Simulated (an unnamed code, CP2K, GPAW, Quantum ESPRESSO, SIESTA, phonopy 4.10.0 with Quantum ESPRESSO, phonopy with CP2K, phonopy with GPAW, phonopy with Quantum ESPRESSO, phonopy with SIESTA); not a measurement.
## SiPb (Pm-3m): zone-centre modes from displaced atoms

Aim: the zone-centre modes of SiPb (Pm-3m) from the forces on displaced atoms, in more than one program.

Main program and level: Quantum ESPRESSO 7.5; DFT PBE, scalar-relativistic, plane waves, SSSP efficiency pseudopotentials (first level).

The structure was built from a prototype and need not be the compound's stable phase.

## (1) The structure

It takes space group Pm-3m (No. 221, cubic). The conventional cell has a = 3.522 Å, b = 3.522 Å, c = 3.522 Å, α = 90.00°, β = 90.00°, γ = 90.00°. Pb has 8 Si at 3.05 Å nearest. Nearest to Si lie 8 Pb at 3.05 Å. Farther neighbours are not listed.

## (2) A first look

A cheap run with smearing and empty bands tells whether the crystal has a gap, which sets the smearing width and the k meshes later on.

This step: DFT PBE, scalar-relativistic, plane waves, PAW; PAW set soft_1 (unnamed code).

Input file input.yaml:

```yaml
crystal:
  lattice:
    - [3.52230651, 0.0, 0.0]
    - [0.0, 3.52230651, 0.0]
    - [0.0, 0.0, 3.52230651]
  atoms:
    - { symbol: Pb, position: [0.0, 0.0, 0.0] }
    - { symbol: Si, position: [0.5, 0.5, 0.5] }
kpoints:
  mp_grid: { grid: [6, 6, 6] }
hamiltonian:
  xc: pbe
  pseudopotentials: { kind: paw, paw: { folder: soft_1 } }
scf:
  occupations: { method: gaussian, width: 0.1 }
output:
  forces: true
  stress: true
  eigenvalues: true
```

Launch:

```bash
> dft run input.yaml --threads 4 --pin off --max-ram 9216MiB --backend cpu --events-out ev --progress --plain --runs-dir out
```

Numbers of over 12 decimals in the logs are rounded to 6 here.

Log:

```text
Engine: dft, aarch64-unknown-linux-gnu
Pseudopotentials: kind: paw
Pseudopotential: Pb, paw, valence charge 14, recommended cutoff 420 eV (normal), soft_1/Pb.paw
Pseudopotential: Si, paw, valence charge 4, recommended cutoff 420 eV (normal), soft_1/Si.paw
Functional definition: PBE
  parameter kappa = 0.804
  parameter beta = 0.066725
  exchange = pbe_x(kappa = kappa, mu = beta*pi^2/3)
  correlation = pbe_c(beta = beta)
Crystal: 2 atoms, lattice volume = 43.700 Å³
Basis set: ecut = 420 eV, 847 PW (Γ), exchange–correlation on 48×48×48 points (8 copies of the dense FFT grid, shifted against one another)
Bands: 13, of which v1, the nominal top of the filled ones, is band 9 counted from 1 (8 counted from 0)
Symmetry: 48 space group operations
Space group: Pm-3m (ITA 221), of the structure as read, at distance tolerance 3.5e-5 Å
k-points: 20 of 216
Non-local potential: Pb, projectors of the file, l = 0: 2, l = 1: 2, l = 2: 2, l = 3: 1
[...]
E_ewald      = -1413.110835
  E_smearing   = -0.003762  (= −TS)
  E_closure    = 0.000000  (closes the sum)
  Σ components = -12543.443325   (vs F -12543.443325, Δ=0.00e0)
--- Forces (eV/Å), atoms counted from 1 ---
  atom   1  Pb    -0.00000000     0.00000000     0.00000000
  atom   2  Si     0.00000000     0.00000000     0.00000000
  max |Σ_I F_I| component: 1.23e-31 eV/Å
--- Stress (GPa, compression-positive) ---
        6.649328      -0.000000       0.000000
        0.000000       6.649328       0.000000
        0.000000       0.000000       6.649328
  P = ⅓ Tr σ = 6.6493 GPa (66.493 kbar)
--- Band table (eV; the first three rows and the last of 20) ---
  k-point 0: bands = [... 5 lower, -1.4003, 8.7079, 10.7553, 10.7553, 10.7553, 15.3436, 15.3436, 20.5637, ... 4 higher]
  k-point 1: bands = [... 5 lower, -1.0489, 6.9586, 11.1344, 11.1344, 11.2336, 15.5188, 17.1792, 18.9329, ... 4 higher]
  k-point 2: bands = [... 5 lower, 0.0038, 4.2721, 12.1832, 12.2209, 12.2209, 15.9602, 15.9704, 16.3913, ... 4 higher]
  k-point 19: bands = [... 5 lower, 5.2776, 5.9641, 9.6108, 9.6108, 9.6108, 9.8081, 9.8081, 9.8081, ... 4 higher]
[key lines of the parts left out:]
SCF converged after 6 iterations
Free energy (F): -12543.443325 eV
Fermi energy:    11.023653 eV
```

Run time: 0.45 s. Hardware: 4 threads of Arm Neoverse V1, shared host; peak memory 0.27 GiB; 1.3 s of CPU time.

Numbers from this step:

* pressure: 6.649 GPa
* volume per atom: 21.85 Å³
* gap on the k-mesh: 0 eV

No gap opens on this mesh, so smearing is kept; the start stands at 6.6 GPa.

## (3) Relaxing the cell, Quantum ESPRESSO PBE

A level has its own equilibrium cell, which is sought here; levels that aren't relaxed below take the first one's cell. Plane waves with SSSP efficiency potentials: the basis doesn't move with the atoms and converges with the cutoff.

This step: DFT PBE, scalar-relativistic, plane waves, SSSP efficiency pseudopotentials (Quantum ESPRESSO 7.5).

Input file relax.py:

```python
import os
import numpy as np
from ase.io import read, write
from ase.calculators.espresso import Espresso, EspressoProfile
from ase.constraints import FixSymmetry
from ase.optimize import BFGS
from ase.filters import FrechetCellFilter

def calculator(label):
    return Espresso(profile=EspressoProfile(command='mpirun -n 4 pw.x -nk 4', pseudo_dir=os.path.abspath('pseudo')), directory=label,
                    pseudopotentials={'Pb': 'Pb.upf', 'Si': 'Si.upf'}, kpts=(12, 12, 12),
                    input_data=dict(ecutwfc=61.0, ecutrho=488.0, occupations='smearing', smearing='fd', degauss=0.00735, conv_thr=1e-10,
                                    mixing_beta=0.7, electron_maxstep=200, tprnfor=True, tstress=True))

atoms = read('POSCAR')
atoms.set_constraint(FixSymmetry(atoms, symprec=1e-3))
atoms.calc = calculator('relax')
opt = BFGS(FrechetCellFilter(atoms), trajectory='relax.traj')
if not opt.run(fmax=0.002, steps=80):
    raise RuntimeError('relaxation not converged')
print('cell', atoms.cell.cellpar().round(4), 'volume per atom', round(atoms.get_volume() / len(atoms), 4))
```

Input file POSCAR:

```
Pb Si
 1.0000000000000000
     3.5223065099999999    0.0000000000000000    0.0000000000000000
     0.0000000000000000    3.5223065099999999    0.0000000000000000
     0.0000000000000000    0.0000000000000000    3.5223065099999999
 Pb  Si 
   1   1
Direct
  0.0000000000000000  0.0000000000000000  0.0000000000000000
  0.5000000000000000  0.5000000000000000  0.5000000000000000
```

Launch:

```bash
> python relax.py
```

Log:

```text
[clock times left out]
Step          Energy          fmax
BFGS:    0   -11998.662123        0.867309
BFGS:    1   -11998.691215        0.684819
BFGS:    2   -11998.743890        0.074969
BFGS:    3   -11998.744715        0.007626
BFGS:    4   -11998.744738        0.000111
cell [ 3.6391  3.6391  3.6391 90.     90.     90.    ] volume per atom 24.0967
```

The steps of the relaxation:

```csv
step,energy less that of the first step (eV),volume (Å³)
1,0.0000,43.70
2,-0.0291,44.52
3,-0.0818,47.74
4,-0.0826,48.15
5,-0.0826,48.19
```

```csv
"conventional cell, symmetrised",before,after,change
a (Å),3.522,3.639,+3.3 %
b (Å),3.522,3.639,+3.3 %
c (Å),3.522,3.639,+3.3 %
volume (Å³/atom),21.85,24.10,+10.3 %
```

Final coordinates:

```cif
data_structure
_symmetry_space_group_name_H-M 'P 1'
_symmetry_Int_Tables_number 1
_cell_length_a 3.6391
_cell_length_b 3.6391
_cell_length_c 3.6391
_cell_angle_alpha 90.000
_cell_angle_beta 90.000
_cell_angle_gamma 90.000
_cell_volume 48.19
loop_
_atom_site_label
_atom_site_type_symbol
_atom_site_fract_x
_atom_site_fract_y
_atom_site_fract_z
_atom_site_occupancy
Pb1 Pb 0.00000 0.00000 0.00000 1
Si2 Si 0.50000 0.50000 0.50000 1
```

Worked out from the results:

| Quantity | Value |
| --- | --- |
| volume per atom | 24.10 Å³ |

The cutoff is raised for this step, since the stress converges more slowly than the forces and a low one would shrink the cell.

## (4) Displaced cells, Quantum ESPRESSO PBE (own cell)

At the zone centre all cells move alike, so single atoms of the unit cell are moved, by 0.03 Å along the few directions that symmetry leaves unlike.

Input file forces.py:

```python
import os
import numpy as np
from ase.io import read, write
from ase.calculators.espresso import Espresso, EspressoProfile
from glob import glob

def calculator(label):
    return Espresso(profile=EspressoProfile(command='mpirun -n 4 pw.x -nk 4', pseudo_dir=os.path.abspath('pseudo')), directory=label,
                    pseudopotentials={'Pb': 'Pb.upf', 'Si': 'Si.upf'}, kpts=(12, 12, 12),
                    input_data=dict(ecutwfc=45.0, ecutrho=360.0, occupations='smearing', smearing='fd', degauss=0.00735, conv_thr=1e-10,
                                    mixing_beta=0.7, electron_maxstep=200, tprnfor=True, tstress=False))

forces = []
for name in sorted(glob('POSCAR-*')):
    atoms = read(name, format='vasp')
    atoms.calc = calculator(name.replace('POSCAR', 'disp'))
    forces.append(atoms.get_forces())
    print(name, 'energy', round(atoms.get_potential_energy(), 6), 'eV  largest force', round(float(abs(forces[-1]).max()), 5), 'eV/A', flush=True)
np.save('forces.npy', np.array(forces))
```

Input file POSCAR:

```
Pb Si
 1.0000000000000000
     3.6391142999999984    0.0000000000000000    0.0000000000000000
     0.0000000000000000    3.6391142999999984    0.0000000000000000
     0.0000000000000000    0.0000000000000000    3.6391142999999984
 Pb  Si 
   1   1
Direct
  0.0000000000000000  0.0000000000000000  0.0000000000000000
  0.5000000000000000  0.5000000000000000  0.5000000000000000
```

Input file displace.py:

```python
import phonopy
from phonopy.interface.calculator import read_crystal_structure, write_supercells_with_displacements

cell, info = read_crystal_structure('POSCAR', interface_mode='vasp')
ph = phonopy.Phonopy(cell, supercell_matrix=[1, 1, 1], primitive_matrix='P')
ph.generate_displacements(distance=0.03)
write_supercells_with_displacements('vasp', ph.supercell, ph.supercells_with_displacements)
ph.save('phonopy_disp.yaml')
print(len(ph.supercells_with_displacements), 'displaced supercells of', len(ph.supercell), 'atoms')
```

Launch:

```bash
> python displace.py
> python forces.py
```

Log:

```text
POSCAR-001 energy -11998.734254 eV  largest force 0.03717 eV/A
POSCAR-002 energy -11998.734248 eV  largest force 0.03726 eV/A
```

The largest force component is 0.037 eV/Å. The forces are taken at 45 Ry, well under the cutoff of the relaxation, so they carry a larger basis error.

## (5) From forces to phonons, Quantum ESPRESSO PBE (own cell)

Forces over shifts give the constants, symmetry fills in the rest, and the drift of the forces is removed so that the acoustic modes vanish at Γ.

Input file phonons.py:

```python
import numpy as np
import phonopy

ph = phonopy.load('phonopy_disp.yaml', produce_fc=False, is_nac=False)
f = np.load('forces.npy')
ph.forces = f - f.mean(axis=1, keepdims=True)
ph.produce_force_constants()
ph.symmetrize_force_constants()
ph.run_qpoints([[0, 0, 0]])
print('THz', np.round(ph.qpoints.frequencies[0], 3))
ph.set_irreps([0, 0, 0], degeneracy_tolerance=0.05)
ph.show_irreps()
```

Launch:

```bash
> python phonons.py
```

Log:

```text
THz [0.    0.    0.    3.501 3.501 3.501]

-------------------------------
  Irreducible representations
-------------------------------
q-point: [0. 0. 0.]
Point group: m-3m
Point group at q-point: m-3m

Original rotation matrices:

     1         2         3         4         5         6
 --------  --------  --------  --------  --------  --------
  1  0  0  -1  0  0   0 -1  0   0  1  0  -1  0  0   1  0  0
  0  1  0   0 -1  0   1  0  0  -1  0  0   0 -1  0   0  1  0
  0  0  1   0  0 -1   0  0  1   0  0 -1   0  0  1   0  0 -1

     7         8         9        10        11        12
 --------  --------  --------  --------  --------  --------
  0  1  0   0 -1  0   1  0  0  -1  0  0   0 -1  0   0  1  0
 -1  0  0   1  0  0   0 -1  0   0  1  0  -1  0  0   1  0  0
  0  0  1   0  0 -1   0  0 -1   0  0  1   0  0 -1   0  0  1

    13        14        15        16        17        18
 --------  --------  --------  --------  --------  --------
 -1  0  0   1  0  0   0  1  0   0 -1  0   0  0  1   0  0 -1
  0  1  0   0 -1  0   1  0  0  -1  0  0   1  0  0  -1  0  0
  0  0 -1   0  0  1   0  0 -1   0  0  1   0  1  0   0 -1  0

    19        20        21        22        23        24
 --------  --------  --------  --------  --------  --------
  0  0  1   0  0 -1   0  0  1   0  0 -1   0  0  1   0  0 -1
  0 -1  0   0  1  0  -1  0  0   1  0  0   0  1  0   0 -1  0
  1  0  0  -1  0  0   0 -1  0   0  1  0  -1  0  0   1  0  0

    25        26        27        28        29        30
 --------  --------  --------  --------  --------  --------
  0  0 -1   0  0  1   0  0 -1   0  0  1   0  0 -1   0  0  1
  1  0  0  -1  0  0   0 -1  0   0  1  0  -1  0  0   1  0  0
  0 -1  0   0  1  0  -1  0  0   1  0  0   0  1  0   0 -1  0

    31        32        33        34        35        36
 --------  --------  --------  --------  --------  --------
  0  0 -1   0  0  1   0  1  0   0 -1  0   1  0  0  -1  0  0
[...]
37        38        39        40        41        42
 --------  --------  --------  --------  --------  --------
[...]
43        44        45        46        47        48
 --------  --------  --------  --------  --------  --------
[...]
Transformation matrix:

 1.000  0.000  0.000
 0.000  1.000  0.000
 0.000  0.000  1.000

Rotation matrices after transformation matrix:

     E         i        C4        S4       C4^2       sgh
 --------  --------  --------  --------  --------  --------
[...]
C4        S4       C4^2       sgh       C2        sgd
 --------  --------  --------  --------  --------  --------
[...]
C4^2       sgh       C2        sgd       C3        S6
 --------  --------  --------  --------  --------  --------
[...]
C2        sgd       C3        S6        C4        S4
 --------  --------  --------  --------  --------  --------
[...]
C3        S6        C2        sgd       C3        S6
 --------  --------  --------  --------  --------  --------
[...]
C4        S4        C3        S6        C4        S4
 --------  --------  --------  --------  --------  --------
[...]
0  1  0   0 -1  0   0  0  1   0  0 -1   0  0  1   0  0 -1
  1  0  0  -1  0  0   1  0  0  -1  0  0   0 -1  0   0  1  0

    C3        S6        C2        sgd       C3        S6
 --------  --------  --------  --------  --------  --------
  0 -1  0   0  1  0  -1  0  0   1  0  0   0 -1  0   0  1  0
  0  0  1   0  0 -1   0  0  1   0  0 -1   0  0 -1   0  0  1
 -1  0  0   1  0  0   0  1  0   0 -1  0   1  0  0  -1  0  0

    C2        sgd       C3        S6        C4        S4
 --------  --------  --------  --------  --------  --------
 -1  0  0   1  0  0   0  1  0   0 -1  0   1  0  0  -1  0  0
  0  0 -1   0  0  1   0  0 -1   0  0  1   0  0 -1   0  0  1
  0 -1  0   0  1  0  -1  0  0   1  0  0   0  1  0   0 -1  0

Character table:

  1 (  -0.000): T1u
    ( 3,   0.0) ( 3, 180.0) ( 1,   0.0) ( 1, 180.0) ( 1, 180.0) ( 1,   0.0)
    ( 1,   0.0) ( 1, 180.0) ( 1, 180.0) ( 1,   0.0) ( 1, 180.0) ( 1,   0.0)
    ( 1, 180.0) ( 1,   0.0) ( 1, 180.0) ( 1,   0.0) ( 0,   0.0) ( 0,   0.0)
    ( 1, 180.0) ( 1,   0.0) ( 0,   0.0) ( 0,   0.0) ( 1,   0.0) ( 1, 180.0)
    ( 0,   0.0) ( 0,   0.0) ( 1, 180.0) ( 1,   0.0) ( 0,   0.0) ( 0,   0.0)
    ( 1,   0.0) ( 1, 180.0) ( 0,   0.0) ( 0,   0.0) ( 1,   0.0) ( 1, 180.0)
    ( 0,   0.0) ( 0,   0.0) ( 1, 180.0) ( 1,   0.0) ( 0,   0.0) ( 0,   0.0)
    ( 1, 180.0) ( 1,   0.0) ( 0,   0.0) ( 0,   0.0) ( 1,   0.0) ( 1, 180.0)

  4 (   3.501): T1u
    ( 3,   0.0) ( 3, 180.0) ( 1,   0.0) ( 1, 180.0) ( 1, 180.0) ( 1,   0.0)
    ( 1,   0.0) ( 1, 180.0) ( 1, 180.0) ( 1,   0.0) ( 1, 180.0) ( 1,   0.0)
    ( 1, 180.0) ( 1,   0.0) ( 1, 180.0) ( 1,   0.0) ( 0,   0.0) ( 0,   0.0)
    ( 1, 180.0) ( 1,   0.0) ( 0,   0.0) ( 0,   0.0) ( 1,   0.0) ( 1, 180.0)
    ( 0,   0.0) ( 0,   0.0) ( 1, 180.0) ( 1,   0.0) ( 0,   0.0) ( 0,   0.0)
    ( 1,   0.0) ( 1, 180.0) ( 0,   0.0) ( 0,   0.0) ( 1,   0.0) ( 1, 180.0)
    ( 0,   0.0) ( 0,   0.0) ( 1, 180.0) ( 1,   0.0) ( 0,   0.0) ( 0,   0.0)
    ( 1, 180.0) ( 1,   0.0) ( 0,   0.0) ( 0,   0.0) ( 1,   0.0) ( 1, 180.0)
```

Numbers from this step:

```yaml
highest_optical_zone_centre_mode_no_lo_to_term: 116.8 cm⁻¹
lowest_optical_zone_centre_mode: 116.8 cm⁻¹
```

No LO-TO term; unit eigenvectors of the mass-weighted matrix. The modes at Γ (shares of kinetic energy by element, %):

```csv
mode,frequency (cm⁻¹),symmetry,Pb %,Si %
1,0.0,T1u,88,12
2,0.0,T1u,88,12
3,0.0,T1u,88,12
4,116.8,T1u,12,88
5,116.8,T1u,12,88
6,116.8,T1u,12,88
```

Displacements in mode 6 (116.8 cm⁻¹), the largest set to 1:
```
Pb1  0.00  0.00 -0.14
Si2  0.00  0.00  1.00
```

The lowest optical mode at Γ lies at 117 cm⁻¹.

## (6) The level's own cell, GPAW PBE

A level has its own equilibrium cell, which is sought here; levels that aren't relaxed below take the first one's cell. Plane waves don't move with the atoms and converge with the cutoff; the PAW setups add fixed atomic parts.

This step: DFT PBE, scalar-relativistic, plane waves, GPAW PAW setups (GPAW 26.7.0).

Input file relax.py:

```python
import os
import numpy as np
from ase.io import read, write
from gpaw import GPAW, PW, FermiDirac
from ase.constraints import FixSymmetry
from ase.optimize import BFGS
from ase.filters import FrechetCellFilter

def calculator(label):
    return GPAW(mode=PW(650), xc='PBE', kpts={'size': (12, 12, 12), 'gamma': True}, occupations=FermiDirac(0.1),
                convergence={'forces': 1e-4, 'density': 1e-7}, maxiter=200, txt=label + '.txt')

atoms = read('POSCAR')
atoms.set_constraint(FixSymmetry(atoms, symprec=1e-3))
atoms.calc = calculator('relax')
opt = BFGS(FrechetCellFilter(atoms), trajectory='relax.traj')
if not opt.run(fmax=0.002, steps=80):
    raise RuntimeError('relaxation not converged')
print('cell', atoms.cell.cellpar().round(4), 'volume per atom', round(atoms.get_volume() / len(atoms), 4))
```

POSCAR is that of step 4.

Launch:

```bash
> mpirun -n 4 gpaw python relax.py
```

Log:

```text
[clock times left out]
Step          Energy          fmax
BFGS:    0       -8.084339        0.041302
BFGS:    1       -8.084406        0.034530
BFGS:    2       -8.084559        0.000245
cell [ 3.6326  3.6326  3.6326 90.     90.     90.    ] volume per atom 23.967
cell [ 3.6326  3.6326  3.6326 90.     90.     90.    ] volume per atom 23.967
cell [ 3.6326  3.6326  3.6326 90.     90.     90.    ] volume per atom 23.967
cell [ 3.6326  3.6326  3.6326 90.     90.     90.    ] volume per atom 23.967
```

The steps of the relaxation:

```csv
step,energy less that of the first step (eV),volume (Å³)
1,0.0000,48.19
2,-0.0001,48.15
3,-0.0002,47.93
```

```csv
"conventional cell, symmetrised",before,after,change
a (Å),3.639,3.633,-0.2 %
b (Å),3.639,3.633,-0.2 %
c (Å),3.639,3.633,-0.2 %
volume (Å³/atom),24.10,23.97,-0.5 %
```

Final coordinates:

```
Pb Si
1.0
     3.63257    0.00000    0.00000
     0.00000    3.63257    0.00000
     0.00000    0.00000    3.63257
Pb Si
1 1
Direct
  0.00000 0.00000 0.00000
  0.50000 0.50000 0.50000
```

Worked out from the results:

- volume per atom: 23.97 Å³

Its volume is 0.5 % below that of the first level. The cutoff is raised for this step, since the stress converges more slowly than the forces and a low one would shrink the cell.

## (7) Displaced cells, GPAW PBE (own cell)

Input file forces.py:

```python
import os
import numpy as np
from ase.io import read, write
from gpaw import GPAW, PW, FermiDirac
from glob import glob
from ase.parallel import parprint, world

def calculator(label):
    return GPAW(mode=PW(500), xc='PBE', kpts={'size': (12, 12, 12), 'gamma': True}, occupations=FermiDirac(0.1),
                convergence={'forces': 1e-4, 'density': 1e-7}, maxiter=200, txt=label + '.txt')

forces = []
for name in sorted(glob('POSCAR-*')):
    atoms = read(name, format='vasp')
    atoms.calc = calculator(name.replace('POSCAR', 'disp'))
    forces.append(atoms.get_forces())
    parprint(name, 'energy', round(atoms.get_potential_energy(), 6), 'eV  largest force', round(float(abs(forces[-1]).max()), 5), 'eV/A', flush=True)
if world.rank == 0:
    np.save('forces.npy', np.array(forces))
```

Input file POSCAR:

```
Pb Si
 1.0000000000000000
     3.6325726999999985    0.0000000000000000    0.0000000000000000
     0.0000000000000000    3.6325726999999985    0.0000000000000000
     0.0000000000000000    0.0000000000000000    3.6325726999999985
 Pb  Si 
   1   1
Direct
  0.0000000000000000  0.0000000000000000  0.0000000000000000
  0.5000000000000000  0.5000000000000000  0.5000000000000000
```

displace.py is that of step 4.

Launch:

```bash
> python displace.py
> mpirun -n 4 gpaw python forces.py
```

Log:

```text
POSCAR-001 energy -8.058802 eV  largest force 0.03662 eV/A
POSCAR-002 energy -8.058801 eV  largest force 0.03662 eV/A
```

Numbers from this step:

```
net force left over, by displaced cell : 4.00e-5, 0 eV/Å
```

The largest force component is 0.037 eV/Å.

[end of part 1 of 2]

[Host names and launcher messages were left out of these logs when they were recorded.]

[Logs are printed without paths, hosts, clocks, repeated set-up lines and the standing remarks that a program may print on its own settings, such as how far it seeks lower states.]

[Hosts, paths, dates, database ids (printed as entryN), source tags and the programs' standing remarks are cut or masked in the printed files.]
